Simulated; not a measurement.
# Simulated STM of 1T-NiI2, 3 layers, AA, part 5 of 5

Aim: Tersoff-Hamann images and vacuum spectra of 1T-NiI2, 3 layers, AA.

Plane-wave DFT, PBE-D4, built-in PAW (the session's first sound run).

So far, decay constant at +2 V (Å⁻¹): step 3 (band densities for the images, PBE D4) 1.23; step 4 (another functional: hamiltonian.xc = "r2scan") 1.23; step 5 (another functional: hamiltonian.xc = "rpbe") 1.21.

### Step 7. The same run with other settings

This step: plane-wave DFT, PBE-D4, built-in PAW; Tersoff-Hamann images, but for the change named below.

Another changed input: it repeats the earlier run that gave the images with hamiltonian.xc from pbe to r2scan and scf.eigensolver.kind to davidson; its output block differs too.

The input, input.yaml:

```yaml
crystal:
  lattice:
    - [3.9046765168, 0.0, 0.0]
    - [-1.9523382584, 3.3815490571, 0.0]
    - [0.0, 0.0, 32.5382235525]
  atoms:
    - { symbol: I, position: [0.6666666667, 0.3333333333, 0.2612312251], spin: 0.22 }
    - { symbol: Ni, position: [0.0, 0.0, 0.3076835635], spin: 1.23 }
    - { symbol: I, position: [0.3333333333, 0.6666666667, 0.3539161678], spin: 0.21 }
    - { symbol: I, position: [0.6666666667, 0.3333333333, 0.4538786545], spin: -0.2 }
    - { symbol: Ni, position: [0.0, 0.0, 0.5], spin: -1.2 }
    - { symbol: I, position: [0.3333333333, 0.6666666667, 0.5461213455], spin: -0.2 }
    - { symbol: I, position: [0.6666666667, 0.3333333333, 0.6460838322], spin: 0.21 }
    - { symbol: Ni, position: [0.0, 0.0, 0.6923164365], spin: 1.23 }
    - { symbol: I, position: [0.3333333333, 0.6666666667, 0.7387687749], spin: 0.22 }
magnetization:
  spin_polarized: true
kpoints:
  mp_grid: { grid: [18, 18, 1] }
hamiltonian:
  xc: r2scan
  dispersion: d4
scf:
  occupations: { method: fermi_dirac, width: 0.05 }
  convergence: { dr2_threshold: 1.0e-09 }
  n_extra_bands: 16
  eigensolver: { kind: davidson }
efield:
  axis: 3
  dipole_correction: true
  ramp_position: 0.97
  ramp_width: 0.06
output:
  band_densities: [{ e_range: [-2.0, 0] }, { e_range: [0, 2.0] }]
  write_potential: true
  write_density: true
  volumetric_format: npy
```

The run is started by

```console
$ dft run input.yaml --threads 4 --pin off --max-ram 12288MiB --backend cpu --events-out ev --progress --plain --runs-dir out
```

Numbers of over 12 decimals in the logs are rounded to 6 here.

What it wrote:

```text
[...]
Crystal: 9 atoms, lattice volume = 429.630 Å³
Basis set: ecut = 500 eV, 10853 PW (Γ), exchange–correlation on 120×120×960 points (64 copies of the dense FFT grid, shifted against one another)
Bands: 94, of which v1, the nominal top of the filled ones, is band 78 counted from 1 (77 counted from 0)
Symmetry: 6 space group operations
k-points: 37 of 324 (time reversal used)
[...]
Starting moments: Σ|m| = 4.92 μB on 9 of 9 sites
[...]
SCF iter   1: F=—  HF=-62702.937805 eV  |F-HF|=—  |Δ(HF+E_count)|=         —  Δρ=2.81e-2 (↑2.81e-2 ↓2.78e-2)  dr2=7.91e0  dr2_τ=1.96e-2  dr2_m=5.57e-1  M=1.946 μB ∫|m|=5.519 μB  β_m=1.00  ethr=3.90e-3  p=0.000 e·Å  D=7.47e-14 V/Å  ΔV_dip=-0.00 eV  dr2_dipole=1.36e-8  V_vac-E_F(+/−)=5.74/5.74 eV  ⟨swp⟩=8.3  Hψ=40205  notcnv=0
[...]
eigensolver tolerance schedule calibrated: the retry pair's looser diagonalisation under-reported the residual by θ = 0.23 (0.16/decade); ethr = c·dr2/N_el runs at the constant in force after the calibration composes with the one it found (an armed cap, an earlier calibration), c = 3.8e-2
[...]
SCF iter   2: F=—  HF=-62703.879715 eV  |F-HF|=—  |Δ(HF+E_count)|=   9.42e-1  Δρ=1.57e-2 (↑1.57e-2 ↓1.37e-2)  dr2=8.09e-1  dr2_τ=1.36e-2  dr2_m=3.60e-1  M=2.000 μB ∫|m|=6.060 μB  β_m=1.00  ethr=1.90e-3  p=-0.000 e·Å  D=-2.52e-6 V/Å  ΔV_dip=0.00 eV  dr2_dipole=1.83e-9  V_vac-E_F(+/−)=5.01/5.01 eV  ⟨swp⟩=6.0  Hψ=19992  notcnv=0  defer=29  κ⁻¹=1.0e0(r=1)
[...]
SCF iter  20: F=-62707.976691 eV  HF=-62707.976691 eV  |F-HF|=2.40e-10  |Δ(HF+E_count)|=  8.37e-10  Δρ=1.71e-7 (↑1.71e-7 ↓1.36e-7)  dr2=3.63e-10  dr2_τ=5.35e-13  dr2_m=2.77e-11  M=2.000 μB ∫|m|=6.250 μB  ethr=4.06e-12 (applied; sched 1.00e-12)  p=0.000 e·Å  D=1.03e-8 V/Å  ΔV_dip=-0.00 eV  dr2_dipole=6.76e-15  V_vac-E_F(+/−)=5.15/5.15 eV  ⟨swp⟩=2.0  Hψ=12728  notcnv=0
SCF 1 converged in 20 iterations: F = -62707.976691 eV  dr2 = 3.63e-10
[...]
the search or the solves at the SCF's close seem to have found levels that the self-consistency loop had missed (the run counts 1). By its estimate they hold under 1e-12 electrons; where the run keeps them, the occupations were computed again with them
[...]
SCF converged after 20 iterations
[...]
Magnetization: 2.0000 μB (79.0000 up, 77.0000 down)
Absolute magnetization: 6.2528 μB (∫|ρ↑−ρ↓|, with the PAW one-centre terms)
[...]
Per-site moments (μB) at R_I (Å): [(0.189452, 1.119596), (1.390301, 1.117956), (0.182694, 1.117956), (-0.180393, 1.117128), (-1.375993, 1.117128), (-0.180393, 1.117128), (0.182694, 1.117956), (1.390301, 1.117956), (0.189452, 1.119596)]
Free energy (F): -62707.976691 eV
[...]
Internal energy: -62707.976688 eV  (E = F + TS)
E sigma→0 (E₀):  -62707.976690 eV
Entropy (-TS):   -0.000003 eV (-0.000 meV/atom)
Fermi energy:    3.085905 eV
Dipole field:    D = -0.000000 V/Å  (p = -0.000000 e·Å, saw-weighted, corrected)
Work function:   Φ+ = 5.1488 eV   Φ− = 5.1488 eV
[...]
--- Band table (eV; the first three rows and the last of 74) ---
  k-point 0 ↑: bands = [... 74 lower, 2.0647, 2.5303, 2.5303, 2.5397, 2.5397, 4.3039, 4.3039, 7.2774, ... 12 higher]
  k-point 1 ↑: bands = [... 74 lower, 2.0993, 2.4040, 2.4090, 2.5170, 2.5275, 4.2017, 4.2923, 7.4172, ... 12 higher]
  k-point 2 ↑: bands = [... 74 lower, 1.9357, 2.0562, 2.2433, 2.4817, 2.4946, 3.9955, 4.2636, 7.7016, ... 12 higher]
  k-point 36 ↓: bands = [... 74 lower, 1.1269, 1.7156, 1.7156, 3.8329, 3.8329, 3.8867, 3.8867, 6.4195, ... 12 higher]
--- Band densities, each state counted as filled ---
  window                                       electrons  max residual (eV)  cut levels
  e_range: [-2, 0]                   6.842593 + 6.234568             9.8e-6           0
  e_range: [0, 2]                    2.000000 + 4.000000             4.5e-4           0
```

The job ended after 7.5 min (4 threads of Arm Neoverse V2, shared host; peak memory 4.1 GiB).

Numbers from this step:

* total moment: 2.000 μB
* dipole along the normal: -1.55e-7 e·Å
* decay constant at -2 V: 1.419 Å⁻¹
* decay constant at +2 V: 1.232 Å⁻¹

Tip height over the top atom over a1 and a2. Constant current at the density 1.764e-04 e/Å^3, sample bias -2 V.

Ten even steps from '_' (2.72 Å) to '@' (3.24 Å), each cell a mean:
```
____....::----==++++******########******++++==--::::..______
__....::--==++++****##################****++==----::..______
..::::--==++****####%%%%%%%%%%%%%%####****++==----::....____
::--====++**####%%%%%%@@@@@@@@%%%%%%##****++==--::::........
--==++++**####%%%%@@@@@@@@@@@@@@%%%%##****++==--::::......::
==++++**##%%%%@@@@@@@@@@@@@@@@@@%%%%##**++++==--::::..::::--
==++**##%%%%@@@@@@@@@@@@@@@@@@%%%%####**++==--::::::::::--==
++**####%%%%@@@@@@@@@@@@@@@@@@%%####**++====--::::::::::--==
++**##%%%%@@@@@@@@@@@@@@@@@@%%%%##**++====--::::..::::--==++
****##%%%%@@@@@@@@@@@@@@%%%%####**++====--::......::::--==++
**####%%%%%%@@@@@@@@%%%%%%####**++====--::........::----==++
****####%%%%%%%%%%%%%%####****++==--::::..........::----==++
****##################****++++==--::::..______....::----==++
++********####********++++==----::....________....::----==++
++++++++****++++++++====----::::....__________....::::--====
======++++++========----::::......____________....::::----==
--------------------::::::........................::::::----
::::::::::::::::::::::::::......................::::::::::::
..................::::::::::::::::::::::::::::::::::........
________........::::::--------========--------::::::......__
__________....::::----======++++++++========----::::....____
________..::::----====++++++******++++++++====--::::..______
```
Columns: a1 from 0 to 0.967; rows upwards: a2 from 0 to 0.967.

Tip height over the top atom over a1 and a2. Constant current at the density 1.936e-04 e/Å^3, sample bias -2 V, tip polarisation 0.4 along the up spin.

Ten even steps from '_' (2.72 Å) to '@' (3.24 Å), each cell a mean:
```
____....::----==++++******########******++++==--::::..______
__....::--==++++****##################****++==----::..______
..::::--==++****####%%%%%%%%%%%%%%####****++==----::....____
::--====++**####%%%%%%@@@@@@@@%%%%%%##****++==--::::........
--==++++**####%%%%@@@@@@@@@@@@@@%%%%##****++==--::::......::
==++++**##%%%%@@@@@@@@@@@@@@@@@@%%%%##**++++==--::::..::::--
==++**##%%%%@@@@@@@@@@@@@@@@@@%%%%####**++==--::::..::::----
++**####%%%%@@@@@@@@@@@@@@@@@@%%####**++==----::::..::::--==
++**##%%%%@@@@@@@@@@@@@@@@@@%%%%##**++====--::....::::--==++
****##%%%%@@@@@@@@@@@@@@%%%%####**++====--::......::::--==++
****##%%%%%%@@@@@@@@%%%%%%####**++====--::........::::--==++
****####%%%%%%%%%%%%%%####****++==--::::..____....::----==++
++**##################****++====--::....________..::----==++
++********####********++++==----::..____________..::::--==++
++++++++****++++++++====----::....______________..::::--====
======++++++========----::::....______________....::::------
--------------------::::::........________........::::::::--
::::::::::::::::::::::..............................::::::::
....................::::::::::::::::::::::::::::::..........
________........::::::------------------------::::::......__
__________....::::----========++++++========----::::....____
________..::::----====++++++******++++++++====--::::..______
```
Columns: a1 from 0 to 0.967; rows upwards: a2 from 0 to 0.967.

Tip height over the top atom over a1 and a2. Constant current at the density 7.154e-05 e/Å^3, sample bias +2 V.

Ten even steps from '0' (2.86 Å) to '9' (3.16 Å), each cell a mean:
```
000122344556666666655443211000
011233455667777777665443211000
112344567778888877765543211000
223456678888998887765543211111
234567788999999887765443211112
345677889999999887765432211122
456678899999999887654432211223
456788999999998876654322112234
567788999999988766543221112234
567788999999887665432211112334
567788899888776654321111112344
567778888877665433211000112344
566777777766554322100000112344
556666666655443211000000112334
445555555443322110000000112234
344444444332221100000000112233
333333332222111100000011112222
222222222111111111111111111222
111111111111222222222221111111
000001111222233333333222211110
000001122233444444443332211100
000011223344555555544433211000
```
Columns: a1 from 0 to 0.967; rows upwards: a2 from 0 to 0.967.

Tip height over the top atom over a1 and a2. Constant current at the density 4.423e-05 e/Å^3, sample bias +2 V, tip polarisation 0.4 along the up spin.

Ten even steps from '_' (2.85 Å) to '@' (3.17 Å), each cell a mean:
```
______..::::--====++++****************++++==----::....______
__....::----==++++****##############****++====--::....______
....::--====++****####%%%%%%%%%%######**++++==--::....______
::::--==++****##%%%%%%%%@@@@%%%%%%####**++++==--::..........
::--==++****##%%%%@@@@@@@@@@@@%%%%####**++====--::........::
--==++**####%%%%@@@@@@@@@@@@@@%%%%####**++==--::::......::::
==++****##%%%%@@@@@@@@@@@@@@@@%%%%##**++====--::::....::::--
==++**##%%%%@@@@@@@@@@@@@@@@%%%%##****++==--::::....::::--==
++**####%%%%@@@@@@@@@@@@@@%%%%##****++==--::::......::::--==
++**####%%%%@@@@@@@@@@@@%%%%##****++==--::::........::----==
++**####%%%%%%@@@@%%%%%%####****++==--::............::--====
++****####%%%%%%%%%%####****++==----::....______....::--====
++****##############****++++==--::::..__________....::--====
++++****************++++==----::....____________....::----==
====++++++++++++++====----::::....______________....::::--==
--================----::::......________________....::::----
----------------::::::::........____________........::::::::
::::::::::::::::::......................................::::
........................::::::::::::::::::::::..............
__________........::::::::----------------::::::::........__
__________....::::::----================------::::......____
________....::::----====++++++++++++++======----::....______
```
Columns: a1 from 0 to 0.967; rows upwards: a2 from 0 to 0.967.

```csv
quantity,this run,earlier run,difference
total moment (μB),2.000,1.994,0.0060
decay constant at -2 V (Å⁻¹),1.419,1.340,0.079
"corrugation at -2 V, setpoint from 3 Å (Å)",0.5213,0.5258,-0.0045
"corrugation at -2 V, setpoint from 3 Å, polarised tip (Å)",0.5175,0.5134,0.0041
decay constant at +2 V (Å⁻¹),1.232,1.227,0.0049
"corrugation at +2 V, setpoint from 3 Å (Å)",0.3100,0.3997,-0.090
```

What moves beyond 0.01 in its unit (for the dipole 0.5 % and 5e-5 e·Å, for corrugations under 0.1 Å a tenth of their size): corrugation at +2 V, setpoint from 3 Å (-0.0897 Å) and decay constant at -2 V (+0.0789 Å⁻¹).

### Step 8. Outcome

```yaml
filled_states_sample_bias_minus_1p2_v_setpoint_the_mean_density_at_3_a: corrugation 0.50 Å, highest over I
filled_states_sample_bias_minus_1p2_v_setpoint_the_mean_density_at_4p5_a: corrugation 0.22 Å, highest over I
filled_states_sample_bias_minus_2_v_setpoint_the_mean_density_at_3_a: corrugation 0.53 Å, highest over I
filled_states_sample_bias_minus_2_v_setpoint_the_mean_density_at_4p5_a: corrugation 0.19 Å, highest over I
filled_states_sample_bias_minus_2p8_v_setpoint_the_mean_density_at_3_a: corrugation 0.60 Å, highest over I
filled_states_sample_bias_minus_2p8_v_setpoint_the_mean_density_at_4p5_a: corrugation 0.22 Å, highest over I
empty_states_sample_bias_plus_1p2_v_setpoint_the_mean_density_at_3_a: corrugation 0.40 Å, highest over I
empty_states_sample_bias_plus_1p2_v_setpoint_the_mean_density_at_4p5_a: corrugation 0.19 Å, highest over I
empty_states_sample_bias_plus_2_v_setpoint_the_mean_density_at_3_a: corrugation 0.40 Å, highest over I
empty_states_sample_bias_plus_2_v_setpoint_the_mean_density_at_4p5_a: corrugation 0.19 Å, highest over I
empty_states_sample_bias_plus_2p8_v_setpoint_the_mean_density_at_3_a: corrugation 0.36 Å, highest over I
empty_states_sample_bias_plus_2p8_v_setpoint_the_mean_density_at_4p5_a: corrugation 0.12 Å, highest over I
```

In words: The bright spots lie over I in the filled states and over I in the empty states, with corrugations from 0.12 to 0.60 Å. Between 3 and 5 Å the density falls as exp(−2κz) with κ from 1.22 to 1.37 Å⁻¹, so the current drops by a factor of 11 to 15 per ångström. A spin-polarised tip changes the corrugation; over all biases run the largest change is from 0.50 to 0.53 Å. Biases count from the Fermi level of the run, which lies in the gap, so windows that don't reach a band edge give no image. The Tersoff-Hamann model takes an s-wave tip and leaves out forces between tip and sample. The magnetic order is the one reached from the typed start; other orders were not compared. Spin-orbit coupling is left out, which matters for the bands of elements this heavy.

[Logs are printed without paths, hosts, clocks, repeated set-up lines and the standing remarks that a program may print on its own settings, such as how far it seeks lower states.]

[Hosts, paths, dates, database ids (printed as entryN), source tags and the programs' standing remarks are cut or masked in the printed files.]
